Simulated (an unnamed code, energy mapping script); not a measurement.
# MnBr2 in the CdI2 structure: energy mapping under PBE+U (8 eV)

Aim: the exchange couplings of MnBr2 in the CdI2 structure from the energies of a few collinear orders, and the ordering temperature that they give.

Calculated with the unnamed code; PBE with U = 8 eV on Mn d, ortho-atomic projectors; plane waves, U on orthogonalised atomic orbitals unless named otherwise, collinear spin, no spin–orbit coupling.

Most raw output is cut from this account.

## 1. The structure

The structure is trigonal, space group P-3m1 (No. 164). Conventional cell: a = 3.810 Å, b = 3.810 Å, c = 6.023 Å, α = 90.00°, β = 90.00°, γ = 120.00°. Mn has 6 Br at 2.67 Å nearest. Nearest to Br lie 3 Mn at 2.67 Å. CdI2 prototype, lattice guessed from radii. Farther neighbours and most contacts between anions are not listed.

This cell was built for the study (CdI2 prototype, lattice guessed from radii), not taken from an experiment; the compound need not form in this structure.

The cell was relaxed beforehand in the unnamed code under PBEsol with U = 4 eV on Mn d, ortho-atomic projectors, D3(BJ) dispersion, from parallel moments.

The U corrects the self-interaction that lets semilocal functionals spread d and f electrons too far. Its value here is typed, not computed.

## 2. Seed run in the crystal's own cell

A corrected shell can settle in several orbital fillings. One parallel run, with an occupation width a fifth wider than the orders use, therefore is to supply the occupation matrices. All orders start from them.

File input.yaml:

```yaml
crystal:
  lattice:
    - [3.809967269, 2.8384e-05, 0.0]
    - [-1.905008216, 3.299514251, 0.0]
    - [0.0, 0.0, 6.022837285]
  atoms:
    - { symbol: Mn, position: [0.0, 0.0, 0.0], spin: 4.5 }
    - { symbol: Br, position: [0.333333333, 0.666666667, 0.252410222] }
    - { symbol: Br, position: [0.666666667, 0.333333333, 0.747589778] }
magnetization:
  spin_polarized: true
kpoints:
  mp_grid: { grid: [7, 7, 4] }
hamiltonian:
  xc: pbe
  hubbard:
    sites: [{ species: Mn, l: d, u_eff: 8.0 }]
    projectors: ortho-atomic
scf:
  occupations: { method: fermi_dirac, width: 0.06 }
output:
  eigenvalues: true
```

The run is started by

```
$ dft run input.yaml --threads 4 --pin off --max-ram 8192MiB --backend cpu --events-out ev --progress --plain --runs-dir out
```

Run time: 1.9 s. Hardware: 4 threads of Arm Neoverse V2, shared host; peak memory 0.39 GiB.

Read from the output:

* final state: ferromagnetic
* electrons in the corrected shells: 5.182 e
* largest moment: 4.627 μB

## 3. Order 1: parallel, cell A of 6 atoms

The parallel order is the zero of energy for this cell and mesh.

File input.yaml:

```yaml
crystal:
  lattice:
    - [-3.809967269, -2.8384e-05, 0.0]
    - [-4.9163e-05, 6.599056886, 0.0]
    - [1.905008216, -3.299514251, -6.022837285]
  atoms:
    - { symbol: Mn, position: [0.0, 0.0, 0.0], spin: 4.5 }
    - { symbol: Mn, position: [0.5, 0.5, 0.0], spin: 4.5 }
    - { symbol: Br, position: [0.873794889, 0.207128222, 0.747589778] }
    - { symbol: Br, position: [0.373794889, 0.707128222, 0.747589778] }
    - { symbol: Br, position: [0.12620511, 0.792871778, 0.252410222] }
    - { symbol: Br, position: [0.626205111, 0.292871778, 0.252410222] }
magnetization:
  spin_polarized: true
kpoints:
  mp_grid: { grid: [6, 4, 6] }
hamiltonian:
  xc: pbe
  hubbard:
    sites:
      - { species: Mn, l: d, u_eff: 8.0 }
      - { site: 0, l: d, u_eff: 8.0, starting_ns: [{ spin: up, occupation_matrix: mn1_major }, { spin: down, occupation_matrix: mn1_minor }] }
      - { site: 1, l: d, u_eff: 8.0, starting_ns: [{ spin: up, occupation_matrix: mn1_major }, { spin: down, occupation_matrix: mn1_minor }] }
    projectors: ortho-atomic
    occupation_matrices:
      mn1_major:
        matrix:
          - [0.999, 0.0, 0.0, 0.0, 0.0]
          - [0.0, 0.998, 0.0, 0.0, -0.001]
          - [0.0, 0.0, 0.998, -0.001, 0.0]
          - [0.0, 0.0, -0.001, 0.999, 0.0]
          - [0.0, -0.001, 0.0, 0.0, 0.999]
      mn1_minor:
        matrix:
          - [0.013, 0.0, 0.0, 0.0, 0.0]
          - [0.0, 0.053, 0.0, 0.0, 0.029]
          - [0.0, 0.0, 0.053, 0.029, 0.0]
          - [0.0, 0.0, 0.029, 0.035, 0.0]
          - [0.0, 0.029, 0.0, 0.0, 0.035]
scf:
  occupations: { method: fermi_dirac, width: 0.05 }
output:
  eigenvalues: true
```

Wall time 20 s (4 threads); peak memory 1 GiB; 76 s of CPU time.

Spin moment in the sphere by atom:

| atom | spin moment in the sphere (μB) |
| --- | --- |
| Mn1 | 4.63 |
| Mn2 | 4.63 |
| Br3 | 0.02 |
| Br4 | 0.02 |
| Br5 | 0.02 |
| Br6 | 0.02 |

The run ends ferromagnetic.

## 4. Compensated +− start in cell A (6 atoms)

This order reverses 4 of the 6 neighbours at 3.81 Å, 2 of the 2 neighbours at 6.02 Å and 4 of the 6 neighbours at 6.60 Å, counted for an average magnetic atom.

input.yaml, as its differences from that of step 3:

```diff
@@ -7,3 +7,3 @@
     - { symbol: Mn, position: [0.0, 0.0, 0.0], spin: 4.5 }
-    - { symbol: Mn, position: [0.5, 0.5, 0.0], spin: 4.5 }
+    - { symbol: Mn, position: [0.5, 0.5, 0.0], spin: -4.5 }
     - { symbol: Br, position: [0.873794889, 0.207128222, 0.747589778] }
@@ -22,3 +22,3 @@
       - { site: 0, l: d, u_eff: 8.0, starting_ns: [{ spin: up, occupation_matrix: mn1_major }, { spin: down, occupation_matrix: mn1_minor }] }
-      - { site: 1, l: d, u_eff: 8.0, starting_ns: [{ spin: up, occupation_matrix: mn1_major }, { spin: down, occupation_matrix: mn1_minor }] }
+      - { site: 1, l: d, u_eff: 8.0, starting_ns: [{ spin: up, occupation_matrix: mn1_minor }, { spin: down, occupation_matrix: mn1_major }] }
     projectors: ortho-atomic
```

Run time: 15 s. Hardware: 4 threads; peak memory 1 GiB; 57 s of CPU time.

Spin moment in the sphere by atom:

| atom | spin moment in the sphere (μB) |
| --- | --- |
| Mn1 | 4.62 |
| Mn2 | -4.62 |
| Br3 | -0.01 |
| Br4 | 0.01 |
| Br5 | -0.01 |
| Br6 | 0.01 |

The run ends antiferromagnetic, 1.48 meV a magnetic atom above the parallel order of its cell.

## 5. Order 3: parallel, cell B of 6 atoms

A new cell needs its own zero of energy.

This run holds the same structure in another cell (b 6.599 → 6.023 Å, c 7.127 → 6.599 Å, α 117.6 → 90.0°, β 105.5 → 90.0°).

File input.yaml:

```yaml
crystal:
  lattice:
    - [-3.809967269, -2.8384e-05, 0.0]
    - [0.0, 0.0, -6.022837285]
    - [4.9163e-05, -6.599056886, 0.0]
  atoms:
    - { symbol: Mn, position: [0.5, 0.0, 0.5], spin: 4.5 }
    - { symbol: Mn, position: [0.0, 0.0, 0.0], spin: 4.5 }
    - { symbol: Br, position: [0.500000001, 0.747589778, 0.166666666] }
    - { symbol: Br, position: [0.0, 0.747589778, 0.666666666] }
    - { symbol: Br, position: [0.0, 0.252410222, 0.333333334] }
    - { symbol: Br, position: [0.499999999, 0.252410222, 0.833333334] }
magnetization:
  spin_polarized: true
kpoints:
  mp_grid: { grid: [6, 4, 4] }
hamiltonian:
  xc: pbe
  hubbard:
    sites:
      - { species: Mn, l: d, u_eff: 8.0 }
      - { site: 0, l: d, u_eff: 8.0, starting_ns: [{ spin: up, occupation_matrix: mn1_major }, { spin: down, occupation_matrix: mn1_minor }] }
      - { site: 1, l: d, u_eff: 8.0, starting_ns: [{ spin: up, occupation_matrix: mn1_major }, { spin: down, occupation_matrix: mn1_minor }] }
    projectors: ortho-atomic
    occupation_matrices:
      mn1_major:
        matrix:
          - [0.999, 0.0, 0.0, 0.0, 0.0]
          - [0.0, 0.998, 0.0, 0.0, -0.001]
          - [0.0, 0.0, 0.998, -0.001, 0.0]
          - [0.0, 0.0, -0.001, 0.999, 0.0]
          - [0.0, -0.001, 0.0, 0.0, 0.999]
      mn1_minor:
        matrix:
          - [0.013, 0.0, 0.0, 0.0, 0.0]
          - [0.0, 0.053, 0.0, 0.0, 0.029]
          - [0.0, 0.0, 0.053, 0.029, 0.0]
          - [0.0, 0.0, 0.029, 0.035, 0.0]
          - [0.0, 0.029, 0.0, 0.0, 0.035]
scf:
  occupations: { method: fermi_dirac, width: 0.05 }
output:
  eigenvalues: true
```

Run time: 14 s. Hardware: 4 threads; peak memory 0.82 GiB.

The run ends ferromagnetic. For each magnetic atom its energy differs from the parallel run of the first cell by 0.02 meV, an error that one common reference would have brought in.

## 6. Order 4: compensated +−, cell B of 6 atoms

This order reverses 4 of the 6 neighbours at 3.81 Å, 0 of the 2 neighbours at 6.02 Å and 4 of the 6 neighbours at 6.60 Å, counted for an average magnetic atom.

input.yaml, as its differences from that of step 5:

```diff
@@ -7,3 +7,3 @@
     - { symbol: Mn, position: [0.5, 0.0, 0.5], spin: 4.5 }
-    - { symbol: Mn, position: [0.0, 0.0, 0.0], spin: 4.5 }
+    - { symbol: Mn, position: [0.0, 0.0, 0.0], spin: -4.5 }
     - { symbol: Br, position: [0.500000001, 0.747589778, 0.166666666] }
@@ -22,3 +22,3 @@
       - { site: 0, l: d, u_eff: 8.0, starting_ns: [{ spin: up, occupation_matrix: mn1_major }, { spin: down, occupation_matrix: mn1_minor }] }
-      - { site: 1, l: d, u_eff: 8.0, starting_ns: [{ spin: up, occupation_matrix: mn1_major }, { spin: down, occupation_matrix: mn1_minor }] }
+      - { site: 1, l: d, u_eff: 8.0, starting_ns: [{ spin: up, occupation_matrix: mn1_minor }, { spin: down, occupation_matrix: mn1_major }] }
     projectors: ortho-atomic
```

It took 12 s on 4 threads; peak memory 0.84 GiB; 48 s of CPU time.

The run ends antiferromagnetic, 1.46 meV a magnetic atom above the parallel order of its cell.

## 7. Parallel start in cell C (6 atoms)

This run holds the same structure in another cell (b 6.023 → 3.810 Å, c 6.599 → 12.046 Å, γ 90.0 → 120.0°).

File input.yaml:

```yaml
crystal:
  lattice:
    - [3.809967269, 2.8384e-05, 0.0]
    - [-1.905008216, 3.299514251, 0.0]
    - [0.0, 0.0, 12.04567457]
  atoms:
    - { symbol: Mn, position: [0.0, 0.0, 0.0], spin: 4.5 }
    - { symbol: Mn, position: [0.0, 0.0, 0.5], spin: 4.5 }
    - { symbol: Br, position: [0.333333333, 0.666666667, 0.126205111] }
    - { symbol: Br, position: [0.333333333, 0.666666667, 0.626205111] }
    - { symbol: Br, position: [0.666666667, 0.333333333, 0.373794889] }
    - { symbol: Br, position: [0.666666667, 0.333333333, 0.873794889] }
magnetization:
  spin_polarized: true
kpoints:
  mp_grid: { grid: [7, 7, 2] }
hamiltonian:
  xc: pbe
  hubbard:
    sites:
      - { species: Mn, l: d, u_eff: 8.0 }
      - { site: 0, l: d, u_eff: 8.0, starting_ns: [{ spin: up, occupation_matrix: mn1_major }, { spin: down, occupation_matrix: mn1_minor }] }
      - { site: 1, l: d, u_eff: 8.0, starting_ns: [{ spin: up, occupation_matrix: mn1_major }, { spin: down, occupation_matrix: mn1_minor }] }
    projectors: ortho-atomic
    occupation_matrices:
      mn1_major:
        matrix:
          - [0.999, 0.0, 0.0, 0.0, 0.0]
          - [0.0, 0.998, 0.0, 0.0, -0.001]
          - [0.0, 0.0, 0.998, -0.001, 0.0]
          - [0.0, 0.0, -0.001, 0.999, 0.0]
          - [0.0, -0.001, 0.0, 0.0, 0.999]
      mn1_minor:
        matrix:
          - [0.013, 0.0, 0.0, 0.0, 0.0]
          - [0.0, 0.053, 0.0, 0.0, 0.029]
          - [0.0, 0.0, 0.053, 0.029, 0.0]
          - [0.0, 0.0, 0.029, 0.035, 0.0]
          - [0.0, 0.029, 0.0, 0.0, 0.035]
scf:
  occupations: { method: fermi_dirac, width: 0.05 }
output:
  eigenvalues: true
```

Elapsed: 4.5 s, on 4 threads; peak memory 0.59 GiB; 17 s of CPU time.

The run ends ferromagnetic. For each magnetic atom its energy differs from the parallel run of the first cell by -0.05 meV, an error that one common reference would have brought in.

## 8. Run 6 (compensated +−; cell C, 6 atoms)

This order reverses 0 of the 6 neighbours at 3.81 Å, 2 of the 2 neighbours at 6.02 Å and 0 of the 6 neighbours at 6.60 Å, counted for an average magnetic atom.

input.yaml, as its differences from that of step 7:

```diff
@@ -7,3 +7,3 @@
     - { symbol: Mn, position: [0.0, 0.0, 0.0], spin: 4.5 }
-    - { symbol: Mn, position: [0.0, 0.0, 0.5], spin: 4.5 }
+    - { symbol: Mn, position: [0.0, 0.0, 0.5], spin: -4.5 }
     - { symbol: Br, position: [0.333333333, 0.666666667, 0.126205111] }
@@ -22,3 +22,3 @@
       - { site: 0, l: d, u_eff: 8.0, starting_ns: [{ spin: up, occupation_matrix: mn1_major }, { spin: down, occupation_matrix: mn1_minor }] }
-      - { site: 1, l: d, u_eff: 8.0, starting_ns: [{ spin: up, occupation_matrix: mn1_major }, { spin: down, occupation_matrix: mn1_minor }] }
+      - { site: 1, l: d, u_eff: 8.0, starting_ns: [{ spin: up, occupation_matrix: mn1_minor }, { spin: down, occupation_matrix: mn1_major }] }
     projectors: ortho-atomic
```

It took 3.5 s on 4 threads; peak memory 0.58 GiB; 13 s of CPU time.

The run ends antiferromagnetic, 0.22 meV a magnetic atom below the parallel order of its cell.

## 9. Order 7: parallel, cell D of 9 atoms

File input.yaml:

```yaml
crystal:
  lattice:
    - [-3.809967269, -2.8384e-05, 0.0]
    - [1.905008216, -3.299514251, -6.022837285]
    - [4.9163e-05, -6.599056886, 6.022837285]
  atoms:
    - { symbol: Mn, position: [0.333333333, 0.666666667, 0.666666667], spin: 4.5 }
    - { symbol: Mn, position: [0.666666667, 0.333333333, 0.333333333], spin: 4.5 }
    - { symbol: Mn, position: [0.0, 0.0, 0.0], spin: 4.5 }
    - { symbol: Br, position: [0.138085482, 0.276170963, 0.528581185] }
    - { symbol: Br, position: [0.471418815, 0.94283763, 0.195247852] }
    - { symbol: Br, position: [0.804752149, 0.609504296, 0.861914518] }
    - { symbol: Br, position: [0.528581185, 0.05716237, 0.804752148] }
    - { symbol: Br, position: [0.861914518, 0.723829037, 0.471418815] }
    - { symbol: Br, position: [0.195247851, 0.390495704, 0.138085482] }
magnetization:
  spin_polarized: true
kpoints:
  mp_grid: { grid: [6, 6, 3] }
hamiltonian:
  xc: pbe
  hubbard:
    sites:
      - { species: Mn, l: d, u_eff: 8.0 }
      - { site: 0, l: d, u_eff: 8.0, starting_ns: [{ spin: up, occupation_matrix: mn1_major }, { spin: down, occupation_matrix: mn1_minor }] }
      - { site: 1, l: d, u_eff: 8.0, starting_ns: [{ spin: up, occupation_matrix: mn1_major }, { spin: down, occupation_matrix: mn1_minor }] }
      - { site: 2, l: d, u_eff: 8.0, starting_ns: [{ spin: up, occupation_matrix: mn1_major }, { spin: down, occupation_matrix: mn1_minor }] }
    projectors: ortho-atomic
    occupation_matrices:
      mn1_major:
        matrix:
          - [0.999, 0.0, 0.0, 0.0, 0.0]
          - [0.0, 0.998, 0.0, 0.0, -0.001]
          - [0.0, 0.0, 0.998, -0.001, 0.0]
          - [0.0, 0.0, -0.001, 0.999, 0.0]
          - [0.0, -0.001, 0.0, 0.0, 0.999]
      mn1_minor:
        matrix:
          - [0.013, 0.0, 0.0, 0.0, 0.0]
          - [0.0, 0.053, 0.0, 0.0, 0.029]
          - [0.0, 0.0, 0.053, 0.029, 0.0]
          - [0.0, 0.0, 0.029, 0.035, 0.0]
          - [0.0, 0.029, 0.0, 0.0, 0.035]
scf:
  occupations: { method: fermi_dirac, width: 0.05 }
output:
  eigenvalues: true
```

Run time: 29 s. Hardware: 4 threads; peak memory 1.5 GiB; 1.8 min of CPU time.

The run ends ferromagnetic. For each magnetic atom its energy differs from the parallel run of the first cell by -0.07 meV, an error that one common reference would have brought in.

## 10. Order 8: uncompensated ++−, cell D of 9 atoms

This order reverses 2.67 of the 6 neighbours at 3.81 Å, 1.33 of the 2 neighbours at 6.02 Å and 4 of the 6 neighbours at 6.60 Å, counted for an average magnetic atom.

input.yaml, as its differences from that of step 9:

```diff
@@ -8,3 +8,3 @@
     - { symbol: Mn, position: [0.666666667, 0.333333333, 0.333333333], spin: 4.5 }
-    - { symbol: Mn, position: [0.0, 0.0, 0.0], spin: 4.5 }
+    - { symbol: Mn, position: [0.0, 0.0, 0.0], spin: -4.5 }
     - { symbol: Br, position: [0.138085482, 0.276170963, 0.528581185] }
@@ -26,3 +26,3 @@
       - { site: 1, l: d, u_eff: 8.0, starting_ns: [{ spin: up, occupation_matrix: mn1_major }, { spin: down, occupation_matrix: mn1_minor }] }
-      - { site: 2, l: d, u_eff: 8.0, starting_ns: [{ spin: up, occupation_matrix: mn1_major }, { spin: down, occupation_matrix: mn1_minor }] }
+      - { site: 2, l: d, u_eff: 8.0, starting_ns: [{ spin: up, occupation_matrix: mn1_minor }, { spin: down, occupation_matrix: mn1_major }] }
     projectors: ortho-atomic
```

Wall time 27 s (4 threads); peak memory 1.5 GiB.

The run ends ferrimagnetic, 0.78 meV a magnetic atom above the parallel order of its cell.

## 11. The fit

Each energy difference is a sum of couplings weighted by the pairs that the order reverses. A few near shells are fitted to the differences by least squares. Energies are those extrapolated to zero occupation width, not the free energies F.

The orders that converged (zero: parallel moments in the same cell):

```csv
order,atoms,energy (meV a magnetic atom),moments (μB),moments kept as typed,"opposed neighbours at 3.81, 6.02, 6.60 Å"
parallel in cell A,6,0.00,4.63,yes,"0, 0, 0"
compensated +− in cell A,6,1.48,4.62,yes,"4, 2, 4"
parallel in cell B,6,0.00,4.63,yes,"0, 0, 0"
compensated +− in cell B,6,1.46,4.62,yes,"4, 0, 4"
parallel in cell C,6,0.00,4.63,yes,"0, 0, 0"
compensated +− in cell C,6,-0.22,4.63,yes,"0, 2, 0"
parallel in cell D,9,0.00,4.63,yes,"0, 0, 0"
uncompensated ++− in cell D,9,0.78,4.62,yes,"2.67, 1.33, 4"
```

The Heisenberg fit (each pair counts twice, positive J is ferromagnetic):

| pair | distance (Å) | neighbours | J (meV) |
| --- | --- | --- | --- |
| Mn–Mn | 3.81 | 6 | 0.251 |
| Mn–Mn | 6.02 | 2 | -0.0358 |
| Mn–Mn | 6.60 | 6 | -0.0580 |

These orders cannot tell some unfitted shells from fitted ones: the value at 3.81 Å holds J(3.81) − 2 J(7.62) and the value at 6.60 Å holds J(6.60) + 2 J(7.62); other unfitted shells add to the values wholly or in part.

Adding the shell at 7.13 Å gives 0.26, -0.011, -0.063 and -0.0073 meV and a mean-field temperature of 10.0 K, an exact solve that tests nothing.

In mean field these couplings order at 9.5 K, at q = (0.00, 0.00, 0.50) in fractions of the conventional cell's reciprocal vectors, and give a Curie–Weiss temperature of 8.39 K.

## 12. Finite temperature

Mean field ignores fluctuations and overstates the ordering temperature, so the model is also sampled. The heat capacity peaks where order sets in.

Classical unit spins with these couplings on 12×12×4 copies of a cell that holds the lowest order (1152 spins), heat-bath sweeps, cooled from random directions, 897 sweeps to settle and 2691 measured at each temperature, averaged over 4 runs.

```csv
T (K),order along the lowest pattern,net moment,heat capacity (k_B a spin)
1.14,0.91,0.02,1.06
1.95,0.85,0.03,1.15
3.16,0.73,0.04,1.22
3.97,0.63,0.04,1.41
4.78,0.46,0.05,1.81
5.99,0.12,0.06,1.08
6.80,0.09,0.05,0.83
7.61,0.07,0.05,0.67
8.42,0.06,0.05,0.55
9.64,0.05,0.04,0.44
10.4,0.05,0.04,0.38
```

The smoothed heat capacity peaks at 4.9 K.

## 13. Outcome

```json
{
  "lowest order tried": "compensated +− in cell C",
  "largest fitted value (a combination of shells), Mn–Mn at 3.81 Å": "0.251 meV",
  "ordering temperature, mean field": "9.5 K",
  "heat-capacity peak, Monte Carlo": "4.9 K"
}
```

**Reading.** Of the orders tried, MnBr2 in the CdI2 structure prefers the order “compensated +− in cell C” under PBE+U (8 eV), with 0 of 6 neighbours at 3.81 Å, 2 of 2 neighbours at 6.02 Å and 0 of 6 neighbours at 6.60 Å opposed, and the heat capacity of the fitted model peaks near 4.9 K (Monte Carlo, classical spins). The margin is only 0.22 meV a magnetic atom, within reach of the numerical errors of such runs. The largest fitted value is 0.25 meV, at 3.81 Å. It is a combination of shells that these orders cannot split, so neither its size nor its sign can be laid on that pair alone. The orders also reverse pairs at 7.13 and 7.62 Å, which are not fitted, so the fitted values hold their part too. With 4 differences for 3 couplings the fit misses by 0.078 meV at most, which is not small: farther shells, terms beyond the Heisenberg form or the mesh can cause that. In the fitted orders moments change by up to 0.14 % against the parallel run of the same cell, so their size stays put. Monte Carlo puts the peak at 0.52 of the mean-field temperature, since mean field leaves out fluctuations. In tests on simple cubic and body-centred models such peaks lay 5 to 6 % under the bulk value. The parallel order holds 5 μB a magnetic atom, spin 2.5; the common factor (S+1)/S would raise the classical 4.9 K to 6.86 K, a correction that often overshoots. The cell was built from a prototype and relaxed; a distortion that needs a larger cell, or another structure that the compound may prefer, is not captured.

[Logs and program files are shortened in this print: banners, set-up blocks, solver, clock and traceback lines can be left out without a mark of their own.]

[Logs are printed without paths, hosts, clocks, repeated set-up lines and the standing remarks that a program may print on its own settings, such as how far it seeks lower states.]

[Hosts, paths, dates, database ids (printed as entryN), source tags and the programs' standing remarks are cut or masked in the printed files.]

[Where a cell is said to come from a database of computed structures, the database is the Materials Project.]
